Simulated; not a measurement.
# Void in SiC (68 atoms): cheaper and dearer calculations compared, part 3 of 4

Aim: see how far forces, energy, pressure and gap of void in SiC (68 atoms) move when the settings change, and what each change costs. A setting counts as converged where the r.m.s. difference of forces stays under 1 % of the r.m.s. force.

Kohn-Sham DFT, PBE, PAW (set soft_2), plane waves.

So far. Step 5 (Cutoff 300 eV): Forces differ from the reference by 12 meV/Å r.m.s., 1.8 % of their size, over a tolerance of 1 %; the energy by +70 meV/atom and the pressure by +0.24 GPa. The setting is coarser than the default on purpose. Step 6 (Support functions low): Forces differ from the reference by 0.39 meV/Å r.m.s., 0.058 % of their size, well within a tolerance of 1 %; the energy by -1.8 meV/atom.

**7. Functional r2SCAN (500 eV)**

The meta-GGA r2SCAN uses the kinetic energy density as well as the density and its gradient. Besides, the cutoff goes from 420 to 500 eV.

This step: Kohn-Sham DFT, r2SCAN, PAW (set soft_2), plane waves.

The input, input.yaml:

```yaml
crystal:
  lattice:
    - [9.228, 0.0, 0.0]
    - [-4.614, 7.99168, 0.0]
    - [0.0, 0.0, 10.096]
  atoms:
    [... the 68 atom lines of step 2 ...]
magnetization:
  spin_polarized: true
kpoints:
  mp_grid: { grid: [2, 2, 1] }
hamiltonian:
  xc: r2scan
scf:
  occupations: { method: fermi_dirac, width: 0.025 }
  lower_state_search: "off"
output:
  forces: true
  stress: true
  populations: true
  dos:
    method: { smearing: { sigma: 0.1 } }
    de: 0.1
    projected: { site_lists: { C: [C], Si: [Si] } }
  eigenvalues: true
```

Started as:

```console
$ dft run input.yaml --threads 4 --pin off --max-ram 8192MiB --backend cpu --events-out ev --progress --plain --runs-dir out
```

Numbers of over 12 decimals in the logs are rounded to 6 here.

Output:

```text
[...]
Crystal: 68 atoms, lattice volume = 744.552 Å³
Basis set: ecut = 500 eV, 18925 PW (Γ), exchange–correlation on 288×288×300 points (64 copies of the dense FFT grid, shifted against one another)
Bands: 207, of which v1, the nominal top of the filled ones, is band 136 counted from 1 (135 counted from 0)
Symmetry: 1 space group operations
[...]
k-points: 4
[...]
Starting moments: Σ|m| = 4.8 μB on 8 of 68 sites
[...]
SCF iter   1: F=-30206.768871 eV  HF=-30335.299431 eV  |F-HF|=1.29e2  |Δ(HF+E_count)|=         —  Δρ=7.18e-2 (↑7.05e-2 ↓7.18e-2)  dr2=2.01e2  dr2_τ=4.95e0  dr2_m=2.63e-1  M=1.995 μB ∫|m|=2.678 μB  β_m=0.30  ethr=3.10e-3  ⟨swp⟩=6.5  Hψ=7402  notcnv=0  defer=319
[...]
SCF iter   4: F=-30288.697981 eV  HF=-30289.292437 eV  |F-HF|=5.94e-1  |Δ(HF+E_count)|=   8.99e-1  Δρ=9.83e-3 (↑9.10e-3 ↓9.83e-3)  dr2=2.48e0  dr2_τ=2.43e-2  dr2_m=7.30e-2  M=2.021 μB ∫|m|=2.491 μB  β_m=0.30  ethr=3.10e-3  ⟨swp⟩=3.8  Hψ=2863  notcnv=0  defer=518  κ⁻¹=3.4e-3(r=3)
[...]
SCF iter  11: F=-30289.717875 eV  HF=-30289.691668 eV  |F-HF|=2.62e-2  |Δ(HF+E_count)|=   1.78e-2  Δρ=1.56e-3 (↑1.54e-3 ↓1.56e-3)  dr2=4.62e-3  dr2_τ=1.41e-4  dr2_m=1.61e-2  M=2.110 μB ∫|m|=2.567 μB  β_m=1.20  ethr=1.55e-6  ⟨swp⟩=2.4  Hψ=2211  notcnv=0  defer=518
[...]
SCF iter  14: F=-30289.761628 eV  HF=-30289.753527 eV  |F-HF|=8.10e-3  |Δ(HF+E_count)|=   4.43e-3  Δρ=1.66e-3 (↑1.06e-3 ↓1.66e-3)  dr2=2.01e-2  dr2_τ=1.04e-3  dr2_m=1.18e-2  M=2.008 μB ∫|m|=2.779 μB  β_m=1.20  ethr=1.55e-6  ⟨swp⟩=2.0  Hψ=2040  notcnv=0  defer=518  κ⁻¹=3.6e-3(r=3)
[...]
SCF iter  31: F=-30289.816423 eV  HF=-30289.816423 eV  |F-HF|=1.51e-8  |Δ(HF+E_count)|=   1.93e-7  Δρ=1.66e-6 (↑1.01e-6 ↓1.66e-6)  dr2=5.97e-8  dr2_τ=5.03e-10  dr2_m=3.60e-9  M=2.000 μB ∫|m|=3.372 μB  β_m=1.20  ethr=3.68e-11  ⟨swp⟩=19.5  Hψ=11901  notcnv=0  κ⁻¹=1.3e-4(r=8)
SCF iter  32: F=-30289.816423 eV  HF=-30289.816423 eV  |F-HF|=1.42e-9  |Δ(HF+E_count)|=   4.77e-8  Δρ=5.76e-7 (↑4.88e-7 ↓5.76e-7)  dr2=7.38e-9  dr2_τ=6.50e-11  dr2_m=4.44e-10  M=2.000 μB ∫|m|=3.372 μB  ethr=2.20e-11  ⟨swp⟩=2.0  Hψ=4811  notcnv=0
SCF 1 converged in 32 iterations: F = -30289.816423 eV  dr2 = 7.38e-9
[...]
SCF converged after 32 iterations
Magnetization: 2.0000 μB (137.0000 up, 135.0000 down)
Absolute magnetization: 3.3790 μB (∫|ρ↑−ρ↓|, with the PAW one-centre terms)
[...]
Per-site moments (μB) at R_I (Å): [(0.00211915, 0.776117), (0.021084, 0.761810), (-0.000947237, 0.762721), (-0.000261108, 0.767940), (0.00131239, 0.758340), [...]
Free energy (F): -30289.816423 eV
[...]
Internal energy: -30289.816328 eV  (E = F + TS)
E sigma→0 (E₀):  -30289.816376 eV
Entropy (-TS):   -0.000095 eV (-0.001 meV/atom)
Fermi energy:    9.518793 eV
[...]
Σ components = -30289.816423   (vs F -30289.816423, Δ=0.00e0)
--- Forces (eV/Å), atoms counted from 1 ---
  atom   1  Si     0.30556948     0.21706664     0.27214095
  atom   2  C     -1.06123435    -0.42310231    -0.59349737
  atom   3  Si    -0.38448790     0.36145629     1.35967763
  atom   4  C      0.15296022    -0.59185387    -0.15198640
[...]
atom  68  C      0.61560530    -0.97691328    -1.16365978
  max |Σ_I F_I| component: 1.79e-4 eV/Å
--- Stress (GPa, compression-positive) ---
       -0.944062       0.066688      -0.435879
        0.066687      -1.384454      -0.010868
       -0.435880      -0.010869      -1.401013
  P = ⅓ Tr σ = -1.2432 GPa (-12.432 kbar)
--- Band table (eV; the first three rows and the last of 8) ---
[...]
--- Löwdin populations: 68 sites ---
  site symbol       q [e]    m [muB]
     0     Si      2.8947     0.0031
     1      C      5.0405     0.0340
     2     Si      2.8752    -0.0169
[...]
67      C      5.0014     0.0007
  spilling = 0.010984 (of n_electrons = 272.000000)
```

Elapsed: 4.2 min, on 4 threads of Arm Neoverse V2, shared host; peak memory 5.7 GiB; 17 min of CPU time.

Forces differ from the reference by 83 meV/Å r.m.s., 12 % of their size; the pressure by -3.2 GPa and the gap by +0.17 eV. It took 4.2 min and 32 cycles; the reference's time can't be set against it, since the two runs asked for unlike analyses.

**8. Γ point alone**

Dropping to Γ tests how far the cell itself samples the zone.

This step: Kohn-Sham DFT, PBE, PAW (set soft_2), plane waves.

input.yaml, the sections that differ from step 7:

```yaml
kpoints:
  mp_grid: { grid: [1, 1, 1] }
hamiltonian:
  xc: pbe
output:
  forces: true
  stress: true
  populations: intrinsic
  dos:
    method: { smearing: { sigma: 0.08 } }
    de: 0.1
    projected: { site_lists: { C: [C], Si: [Si] } }
  eigenvalues: true
# crystal, magnetization, scf: as in step 7
```

Output:

```text
[...]
Crystal: 68 atoms, lattice volume = 744.552 Å³
Basis set: ecut = 420 eV, 14493 PW (Γ), exchange–correlation on 128×128×144 points (8 copies of the dense FFT grid, shifted against one another)
Bands: 207, of which v1, the nominal top of the filled ones, is band 136 counted from 1 (135 counted from 0)
Symmetry: 1 space group operations
[...]
k-points: 1
[...]
Starting moments: Σ|m| = 4.8 μB on 8 of 68 sites
[...]
SCF iter   1: F=—  HF=-30205.645970 eV  |F-HF|=—  |Δ(HF+E_count)|=         —  Δρ=7.68e-2 (↑7.53e-2 ↓7.68e-2)  dr2=2.27e2  dr2_m=3.18e-1  M=1.974 μB ∫|m|=2.489 μB  β_m=0.30  ethr=3.10e-3  ⟨swp⟩=6.0  Hψ=1733  notcnv=0  defer=90
[...]
SCF iter  24: F=-30141.886414 eV  HF=-30141.886414 eV  |F-HF|=3.34e-9  |Δ(HF+E_count)|=   3.18e-9  Δρ=4.28e-7 (↑4.28e-7 ↓2.90e-7)  dr2=4.52e-9  dr2_m=4.58e-10  M=1.995 μB ∫|m|=2.408 μB  ethr=3.70e-12  ⟨swp⟩=1.0  Hψ=946  notcnv=0
SCF 1 converged in 24 iterations: F = -30141.886414 eV  dr2 = 4.52e-9
[...]
SCF converged after 24 iterations
Magnetization: 1.9955 μB (136.9977 up, 135.0023 down)
Absolute magnetization: 2.4132 μB (∫|ρ↑−ρ↓|, with the PAW one-centre terms)
[...]
Per-site moments (μB) at R_I (Å): [(0.00231524, 0.776117), (0.018290, 0.761810), (0.0015428, 0.762721), (-0.000935383, 0.767940), (-0.000177482, 0.758340), [...]
Free energy (F): -30141.886414 eV
[...]
Internal energy: -30141.885607 eV  (E = F + TS)
E sigma→0 (E₀):  -30141.886010 eV
Entropy (-TS):   -0.000807 eV (-0.012 meV/atom)
Fermi energy:    9.442137 eV
[...]
--- Forces (eV/Å), atoms counted from 1 ---
  atom   1  Si     0.28740440     0.20987477     0.45626937
  atom   2  C     -1.14080389    -0.44374050    -0.69914776
  atom   3  Si    -0.25120434     0.41546035     1.37884201
  atom   4  C      0.18332219    -0.55107243    -0.18369412
  atom   5  Si    -0.13808056     1.02091547    -0.68127275
  atom   6  C     -1.42124649    -1.32828250     0.65427785
  atom   7  Si     0.86076968     0.66466948    -0.94437773
  atom   8  C      0.33887839    -0.75648299     0.12827888
  atom   9  Si     0.82332121     0.27081661    -0.19826001
  atom  10  C     -0.66640620     0.61121827    -0.55400173
  atom  11  Si     1.09198062    -0.67108495     0.53185998
  atom  12  C     -0.37559215     0.35823419    -0.72382941
  atom  13  Si     0.90751412    -0.54234073    -0.52359926
  atom  14  C     -0.39454648     0.26805528    -0.07519532
[...]
atom  67  Si    -0.24162006     0.21237091    -0.97638796
  atom  68  C      0.48831369    -1.09242741    -1.25166460
  max |Σ_I F_I| component: 3.79e-5 eV/Å
--- Stress (GPa, compression-positive) ---
        3.710413       0.039493      -0.540104
        0.039493       3.606027      -0.287089
       -0.540104      -0.287089      -0.040222
  P = ⅓ Tr σ = 2.4254 GPa (24.254 kbar)
--- Band table (eV) ---
[...]
--- intrinsic populations: 68 sites ---
  site symbol       q [e]    m [muB]
     0     Si      2.9412     0.0048
     1      C      5.0781     0.0329
     2     Si      2.9262    -0.0053
[...]
67      C      5.0381    -0.0007
  spilling = -0.000000 (of n_electrons = 272.000000)
```

Wall time 18 s (4 threads); peak memory 1.2 GiB.

Forces differ from the reference by 107 meV/Å r.m.s., 16 % of their size, far over a tolerance of 1 %; the energy by +101 meV/atom, the pressure by +0.52 GPa and the gap by +0.12 eV. The setting is coarser than the default on purpose.

**9. Functional LDA**

LDA has no gradient correction and tends to overbind.

This step: Kohn-Sham DFT, LDA, PAW (set soft_2), plane waves.

input.yaml, the sections that differ from step 8:

```yaml
kpoints:
  mp_grid: { grid: [2, 2, 1] }
hamiltonian:
  xc: lda
output:
  forces: true
  stress: true
  populations: true
  dos:
    method: { smearing: { sigma: 0.1 } }
    de: 0.1
    projected: { site_lists: { C: [C], Si: [Si] } }
  eigenvalues: true
# crystal, magnetization, scf: as in step 8
```

Output:

```text
[...]
Crystal: 68 atoms, lattice volume = 744.552 Å³
Basis set: ecut = 420 eV, 14493 PW (Γ)
Bands: 207, of which v1, the nominal top of the filled ones, is band 136 counted from 1 (135 counted from 0)
Symmetry: 1 space group operations
[...]
k-points: 4
[...]
Starting moments: Σ|m| = 4.8 μB on 8 of 68 sites
[...]
SCF iter   1: F=—  HF=-29021.243015 eV  |F-HF|=—  |Δ(HF+E_count)|=         —  Δρ=7.51e-2 (↑7.35e-2 ↓7.51e-2)  dr2=2.17e2  dr2_m=2.92e-1  M=1.834 μB ∫|m|=2.241 μB  β_m=0.30  ethr=3.10e-3  ⟨swp⟩=6.0  Hψ=7339  notcnv=0  defer=312
[...]
SCF iter   3: F=—  HF=-28960.475575 eV  |F-HF|=—  |Δ(HF+E_count)|=    2.14e1  Δρ=1.59e-2 (↑1.57e-2 ↓1.59e-2)  dr2=5.88e0  dr2_m=1.07e-1  M=1.654 μB ∫|m|=1.876 μB  β_m=0.30  ethr=3.10e-3  ⟨swp⟩=4.1  Hψ=2406  notcnv=0  defer=523
[...]
SCF iter  12: F=—  HF=-28958.906850 eV  |F-HF|=—  |Δ(HF+E_count)|=   1.89e-3  Δρ=6.96e-4 (↑6.96e-4 ↓6.93e-4)  dr2=2.01e-4  dr2_m=3.27e-3  M=1.760 μB ∫|m|=1.864 μB  β_m=0.30  ethr=1.26e-7  ⟨swp⟩=2.4  Hψ=2329  notcnv=0  defer=520
[...]
SCF iter  14: F=—  HF=-28958.911735 eV  |F-HF|=—  |Δ(HF+E_count)|=   3.37e-3  Δρ=2.94e-4 (↑2.94e-4 ↓2.74e-4)  dr2=1.90e-4  dr2_m=5.41e-4  M=1.753 μB ∫|m|=1.878 μB  β_m=0.77  ethr=7.38e-8  ⟨swp⟩=3.0  Hψ=2695  notcnv=0  defer=520
[...]
SCF iter  21: F=-28958.913141 eV  HF=-28958.913141 eV  |F-HF|=6.59e-8  |Δ(HF+E_count)|=   3.68e-8  Δρ=1.08e-6 (↑9.31e-7 ↓1.08e-6)  dr2=7.95e-8  dr2_m=2.98e-9  M=1.741 μB ∫|m|=1.905 μB  β_m=0.95  ethr=3.68e-11  ⟨swp⟩=16.6  Hψ=11105  notcnv=0
SCF iter  22: F=-28958.913141 eV  HF=-28958.913141 eV  |F-HF|=1.02e-8  |Δ(HF+E_count)|=   8.35e-9  Δρ=5.12e-7 (↑3.53e-7 ↓5.12e-7)  dr2=1.22e-8  dr2_m=3.39e-10  M=1.741 μB ∫|m|=1.905 μB  ethr=2.92e-11  ⟨swp⟩=2.0  Hψ=3841  notcnv=0
SCF 1 converged in 22 iterations: F = -28958.913141 eV  dr2 = 1.22e-8
[...]
SCF converged after 22 iterations
Magnetization: 1.7414 μB (136.8707 up, 135.1293 down)
Absolute magnetization: 1.9083 μB (∫|ρ↑−ρ↓|, with the PAW one-centre terms)
[...]
Per-site moments (μB) at R_I (Å): [(0.0020534, 0.776117), (0.017903, 0.761810), (0.00183599, 0.762721), (-0.000153803, 0.767940), (-0.000151128, 0.758340), [...]
Free energy (F): -28958.913141 eV
[...]
Internal energy: -28958.896996 eV  (E = F + TS)
E sigma→0 (E₀):  -28958.905069 eV
Entropy (-TS):   -0.016145 eV (-0.237 meV/atom)
Fermi energy:    9.170591 eV
[...]
Σ components = -28958.913141   (vs F -28958.913141, Δ=0.00e0)
--- Forces (eV/Å), atoms counted from 1 ---
  atom   1  Si     0.22699951     0.20425887     0.35133624
  atom   2  C     -1.06019610    -0.43493684    -0.64796536
  atom   3  Si    -0.18007146     0.40969922     1.32868042
  atom   4  C      0.12419588    -0.52623545    -0.11098470
[...]
atom  68  C      0.53848389    -0.94229538    -1.17479806
  max |Σ_I F_I| component: 3.80e-4 eV/Å
--- Stress (GPa, compression-positive) ---
       -5.178448       0.005668      -0.401830
        0.005668      -5.582241      -0.114633
       -0.401830      -0.114634      -5.052258
  P = ⅓ Tr σ = -5.2710 GPa (-52.710 kbar)
--- Band table (eV; the first three rows and the last of 8) ---
[...]
--- Löwdin populations: 68 sites ---
  site symbol       q [e]    m [muB]
     0     Si      2.9669     0.0029
     1      C      4.9723     0.0304
     2     Si      2.9508    -0.0053
[...]
67      C      4.9372     0.0065
  spilling = 0.010308 (of n_electrons = 272.000000)
```

The job ended after 60 s (4 threads; peak memory 3.5 GiB; 3.9 min of CPU time).

Forces differ from the reference by 62 meV/Å r.m.s., 9.2 % of their size; the pressure by -7.2 GPa.

**10. Dispersion D3(BJ)+ATM**

Semilocal functionals miss long-range dispersion, so a term for it is added. Such a term doesn't depend on the density, so the levels stay.

This step: Kohn-Sham DFT, PBE+D3(BJ) with three-body term, PAW (set soft_2), plane waves.

Edit input.yaml of step 9 so:

```diff
@@ -12,3 +12,4 @@
 hamiltonian:
-  xc: lda
+  xc: pbe
+  dispersion: d3bjatm
 scf:
@@ -19,5 +20,5 @@
   stress: true
-  populations: true
+  populations: intrinsic
   dos:
-    method: { smearing: { sigma: 0.1 } }
+    method: { smearing: { sigma: 0.15 } }
     de: 0.1
```

Output:

```text
[...]
Crystal: 68 atoms, lattice volume = 744.552 Å³
Basis set: ecut = 420 eV, 14493 PW (Γ), exchange–correlation on 128×128×144 points (8 copies of the dense FFT grid, shifted against one another)
Bands: 207, of which v1, the nominal top of the filled ones, is band 136 counted from 1 (135 counted from 0)
Symmetry: 1 space group operations
[...]
k-points: 4
[...]
Starting moments: Σ|m| = 4.8 μB on 8 of 68 sites
[...]
SCF iter   1: F=—  HF=-30228.195016 eV  |F-HF|=—  |Δ(HF+E_count)|=         —  Δρ=7.54e-2 (↑7.37e-2 ↓7.54e-2)  dr2=2.20e2  dr2_m=2.88e-1  M=1.824 μB ∫|m|=2.314 μB  β_m=0.30  ethr=3.10e-3  ⟨swp⟩=6.0  Hψ=7339  notcnv=0  defer=315
[...]
SCF iter   3: F=—  HF=-30167.933686 eV  |F-HF|=—  |Δ(HF+E_count)|=    2.12e1  Δρ=1.63e-2 (↑1.60e-2 ↓1.63e-2)  dr2=5.99e0  dr2_m=1.09e-1  M=1.892 μB ∫|m|=2.160 μB  β_m=0.30  ethr=3.10e-3  ⟨swp⟩=4.0  Hψ=2329  notcnv=0  defer=522
[...]
SCF iter  12: F=—  HF=-30167.286960 eV  |F-HF|=—  |Δ(HF+E_count)|=   5.59e-3  Δρ=9.93e-4 (↑9.93e-4 ↓9.83e-4)  dr2=3.24e-4  dr2_m=6.63e-3  M=1.997 μB ∫|m|=2.194 μB  β_m=0.30  ethr=4.69e-7  ⟨swp⟩=2.8  Hψ=2144  notcnv=0  defer=520
[...]
SCF iter  15: F=—  HF=-30167.305873 eV  |F-HF|=—  |Δ(HF+E_count)|=   4.34e-3  Δρ=3.72e-4 (↑3.42e-4 ↓3.72e-4)  dr2=1.96e-4  dr2_m=8.46e-4  M=1.987 μB ∫|m|=2.332 μB  β_m=0.85  ethr=1.19e-7  ⟨swp⟩=3.0  Hψ=2697  notcnv=0  defer=520
[...]
SCF iter  22: F=-30167.309964 eV  HF=-30167.309964 eV  |F-HF|=5.06e-9  |Δ(HF+E_count)|=   2.65e-8  Δρ=1.22e-6 (↑8.66e-7 ↓1.22e-6)  dr2=2.66e-8  dr2_m=4.77e-9  M=1.987 μB ∫|m|=2.446 μB  β_m=0.87  ethr=3.68e-11  ⟨swp⟩=18.6  Hψ=10661  notcnv=0
SCF iter  23: F=-30167.309964 eV  HF=-30167.309964 eV  |F-HF|=3.35e-10  |Δ(HF+E_count)|=   1.33e-8  Δρ=5.06e-7 (↑5.06e-7 ↓3.80e-7)  dr2=3.20e-9  dr2_m=1.00e-9  M=1.987 μB ∫|m|=2.446 μB  ethr=9.77e-12  ⟨swp⟩=1.2  Hψ=3794  notcnv=0
SCF 1 converged in 23 iterations: F = -30167.309964 eV  dr2 = 3.20e-9
[...]
SCF converged after 23 iterations
Magnetization: 1.9869 μB (136.9934 up, 135.0066 down)
Absolute magnetization: 2.4504 μB (∫|ρ↑−ρ↓|, with the PAW one-centre terms)
[...]
Per-site moments (μB) at R_I (Å): [(0.00221824, 0.776117), (0.019330, 0.761810), (0.00137038, 0.762721), (0.000103308, 0.767940), (-0.000221003, 0.758340), [...]
Free energy (F): -30167.309964 eV
[...]
Internal energy: -30167.307430 eV  (E = F + TS)
E sigma→0 (E₀):  -30167.308697 eV
Entropy (-TS):   -0.002534 eV (-0.037 meV/atom)
Fermi energy:    9.431557 eV
[...]
Σ components = -30167.309964   (vs F -30167.309964, Δ=0.00e0)
--- Forces (eV/Å), atoms counted from 1 ---
  atom   1  Si     0.24677090     0.21528005     0.32371345
  atom   2  C     -1.08101510    -0.43995174    -0.63924955
  atom   3  Si    -0.24289308     0.40296481     1.28338742
  atom   4  C      0.13100690    -0.53334109    -0.09916704
[...]
atom  68  C      0.56819866    -0.94655034    -1.18013741
  max |Σ_I F_I| component: 1.29e-5 eV/Å
--- Stress (GPa, compression-positive) ---
       -1.616639       0.011977      -0.398520
        0.011977      -2.058605      -0.113744
       -0.398520      -0.113744      -1.853255
  P = ⅓ Tr σ = -1.8428 GPa (-18.428 kbar)
--- Band table (eV; the first three rows and the last of 8) ---
[...]
--- intrinsic populations: 68 sites ---
  site symbol       q [e]    m [muB]
     0     Si      2.9633     0.0037
     1      C      5.0560     0.0339
     2     Si      2.9466    -0.0069
[...]
67      C      5.0191     0.0063
  spilling = 0.000000 (of n_electrons = 272.000000)
```

The job ended after 64 s (4 threads; peak memory 3.6 GiB).

Forces differ from the reference by 6.7 meV/Å r.m.s., 1.0 % of their size; the pressure by -3.8 GPa.

**11. With basis.ecutrho_ratio = 12 and scf.lower_state_search = "standard"**

Changed here: basis.ecutrho_ratio = 12 and scf.lower_state_search = "standard".

This step: Kohn-Sham DFT, PBE, PAW (set soft_2), plane waves.

Edit input.yaml of step 10 so:

```diff
@@ -13,6 +13,5 @@
   xc: pbe
-  dispersion: d3bjatm
 scf:
   occupations: { method: fermi_dirac, width: 0.025 }
-  lower_state_search: "off"
+  lower_state_search: standard
 output:
@@ -26 +25,3 @@
   eigenvalues: true
+basis:
+  ecutrho_ratio: 12
```

Output:

```text
[...]
Crystal: 68 atoms, lattice volume = 744.552 Å³
Basis set: ecut = 420 eV, 14493 PW (Γ), exchange–correlation on 216×216×240 points (8 copies of the dense FFT grid, shifted against one another)
Bands: 207, of which v1, the nominal top of the filled ones, is band 136 counted from 1 (135 counted from 0)
Symmetry: 1 space group operations
[...]
k-points: 4
[...]
Starting moments: Σ|m| = 4.8 μB on 8 of 68 sites
[...]
SCF iter   1: F=—  HF=-30209.646071 eV  |F-HF|=—  |Δ(HF+E_count)|=         —  Δρ=7.54e-2 (↑7.37e-2 ↓7.54e-2)  dr2=2.20e2  dr2_m=2.88e-1  M=1.824 μB ∫|m|=2.314 μB  β_m=0.30  ethr=3.10e-3  ⟨swp⟩=6.0  Hψ=7339  notcnv=0  defer=315
[...]
SCF iter   3: F=—  HF=-30149.385802 eV  |F-HF|=—  |Δ(HF+E_count)|=    2.12e1  Δρ=1.63e-2 (↑1.60e-2 ↓1.63e-2)  dr2=6.00e0  dr2_m=1.09e-1  M=1.892 μB ∫|m|=2.160 μB  β_m=0.30  ethr=3.10e-3  ⟨swp⟩=4.0  Hψ=2329  notcnv=0  defer=522
[...]
SCF iter  12: F=—  HF=-30148.739243 eV  |F-HF|=—  |Δ(HF+E_count)|=   5.59e-3  Δρ=9.93e-4 (↑9.93e-4 ↓9.83e-4)  dr2=3.24e-4  dr2_m=6.63e-3  M=1.997 μB ∫|m|=2.194 μB  β_m=0.30  ethr=4.69e-7  ⟨swp⟩=2.8  Hψ=2144  notcnv=0  defer=520
[...]
SCF iter  15: F=—  HF=-30148.758168 eV  |F-HF|=—  |Δ(HF+E_count)|=   4.35e-3  Δρ=3.72e-4 (↑3.42e-4 ↓3.72e-4)  dr2=1.96e-4  dr2_m=8.46e-4  M=1.987 μB ∫|m|=2.333 μB  β_m=0.85  ethr=1.19e-7  ⟨swp⟩=3.0  Hψ=2697  notcnv=0  defer=520
[...]
SCF iter  22: F=—  HF=-30148.761189 eV  |F-HF|=—  |Δ(HF+E_count)|=   3.37e-8  Δρ=1.21e-6 (↑8.42e-7 ↓1.21e-6)  dr2=2.64e-8  dr2_m=4.63e-9  M=1.987 μB ∫|m|=2.446 μB  β_m=0.88  ethr=3.68e-11  ⟨swp⟩=18.6  Hψ=10644  notcnv=0
SCF iter  23: F=-30148.761189 eV  HF=-30148.761189 eV  |F-HF|=4.33e-10  |Δ(HF+E_count)|=   1.33e-8  Δρ=4.75e-7 (↑4.75e-7 ↓3.64e-7)  dr2=2.93e-9  dr2_m=8.95e-10  M=1.987 μB ∫|m|=2.446 μB  ethr=9.72e-12  ⟨swp⟩=3.5  Hψ=3661  notcnv=0
SCF 1 converged in 23 iterations: F = -30148.761189 eV  dr2 = 2.93e-9
[...]
SCF converged after 23 iterations
Magnetization: 1.9869 μB (136.9934 up, 135.0066 down)
Absolute magnetization: 2.4505 μB (∫|ρ↑−ρ↓|, with the PAW one-centre terms)
[...]
Per-site moments (μB) at R_I (Å): [(0.00221823, 0.776117), (0.019330, 0.761810), (0.00137042, 0.762721), (0.000103324, 0.767940), (-0.000220991, 0.758340), [...]
Free energy (F): -30148.761189 eV
[...]
Internal energy: -30148.758655 eV  (E = F + TS)
E sigma→0 (E₀):  -30148.759922 eV
Entropy (-TS):   -0.002534 eV (-0.037 meV/atom)
Fermi energy:    9.431558 eV
[...]
Σ components = -30148.761189   (vs F -30148.761189, Δ=0.00e0)
--- Forces (eV/Å), atoms counted from 1 ---
  atom   1  Si     0.24669104     0.21398806     0.32265237
  atom   2  C     -1.07975911    -0.43869033    -0.63723414
  atom   3  Si    -0.23638988     0.40875307     1.29610322
  atom   4  C      0.13081603    -0.53495083    -0.09149996
[...]
atom  68  C      0.56736456    -0.95139234    -1.19292630
  max |Σ_I F_I| component: 1.27e-5 eV/Å
--- Stress (GPa, compression-positive) ---
        2.157081       0.015560      -0.398313
        0.015560       1.711313      -0.114887
       -0.398313      -0.114887       1.862875
  P = ⅓ Tr σ = 1.9104 GPa (19.104 kbar)
--- Band table (eV; the first three rows and the last of 8) ---
[...]
--- intrinsic populations: 68 sites ---
  site symbol       q [e]    m [muB]
     0     Si      2.9633     0.0037
     1      C      5.0560     0.0339
     2     Si      2.9466    -0.0069
[...]
67      C      5.0191     0.0063
  spilling = -0.000000 (of n_electrons = 272.000000)
```

Wall time 89 s (4 threads); peak memory 4.8 GiB.

Forces differ from the reference by 0.001 meV/Å r.m.s., 2.0e-4 % of their size.

[end of part 3 of 4]

[Logs are printed without paths, hosts, clocks, repeated set-up lines and the standing remarks that a program may print on its own settings, such as how far it seeks lower states.]

[Hosts, paths, dates, database ids (printed as entryN), source tags and the programs' standing remarks are cut or masked in the printed files.]
